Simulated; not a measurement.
# 1T-MnSe2 monolayer: dipole of the cell against applied field, fitted and tested on a withheld row

System: 1T-MnSe2 monolayer, 2 Se and 1 Mn in the cell. Cell as run: a = 3.410, b = 3.410, c = 20.919 Å, angles 90.0, 90.0, 120.0°, 3 atoms. From the study “1T-MnSe2 monolayer in a perpendicular field”.

Method: plane-wave DFT, PBE-D3(BJ), built-in PAW; response to a field along the normal, atoms held. The program's warnings: xc potential rough in thin density. There is no gap over 0.03 eV, with or without the field. For an open d or f shell that can be the fault of a semilocal functional without a Hubbard term. Spin-orbit coupling is left out.

Computed values, one withheld:

| applied field (V/Å) | dipole of the cell (e·Å) |
| --- | --- |
| -0.3 | -0.0878 |
| -0.1 | ? |
| 0 | 0.0000 |
| 0.1 | 0.0292 |
| 0.5 | 0.1465 |

Fit the rows given and predict the dipole of the cell at applied field = -0.1 V/Å.

**Law.** In a weak field the induced dipole is proportional to the field, so the points should lie on a straight line whose intercept is the permanent dipole. In symbols, p = c0 + c1 F, with dipole of the cell in e·Å.

**Fit.** Least squares on 4 rows: the means are 0.075 for F and 0.021975 for the value; the sums about the means are Sxx = 0.3275 and Sxy = 0.0959175. So c1 = Sxy/Sxx = 0.292878 and c0 = 0.021975 − c1 × 0.075 = 9.1603e-6.

| applied field (V/Å) | computed | fit | computed − fit |
| --- | --- | --- | --- |
| -0.3 | -0.0878 | -0.08785 | 0.00005 |
| 0 | 0.0000 | 0.00001 | -0.00001 |
| 0.1 | 0.0292 | 0.02930 | -0.00010 |
| 0.5 | 0.1465 | 0.14645 | 0.00005 |

The slope, 0.293 e Å²/V, is the response of the cell; times 14.40 eV Å it is a polarisability volume α of 4.22 Å³. Over the cell's area of 10.07 Å², 4πα/A = 5.26 Å, which in a slab model is d (1 − 1/ε).

**Prediction.** At applied field = -0.1 V/Å the law predicts -0.02928 e·Å. The computed value is -0.0292 e·Å, 0.00008 above the prediction. The row lies between fitted rows, so this is an interpolation. The miss is 1.3 times the rms residual of the fit, 0.00006.

Wall times in the study that this comes from, which may hold more runs than are used here (PBE-D3(BJ), spin-polarised, MnSe2, 3 atoms, k-mesh 18×18×1, cutoff 420 eV), all on 4 threads of Intel Xeon 6975P-C (Granite Rapids), shared host:

| run | runs | wall time |
| --- | --- | --- |
| SCF, bands and DOS | 2 | 15 to 16 s each |
| SCF and bands | 3 | 10 to 12 s each |

[Hosts, paths, dates, database ids (printed as entryN), source tags and the programs' standing remarks are cut or masked in the printed files.]

[Maps of the electrostatic potential energy from the program leave out the sawtooth potential of an applied field or a dipole correction, so their vacuum need not be flat; planar profiles and work functions include it.]
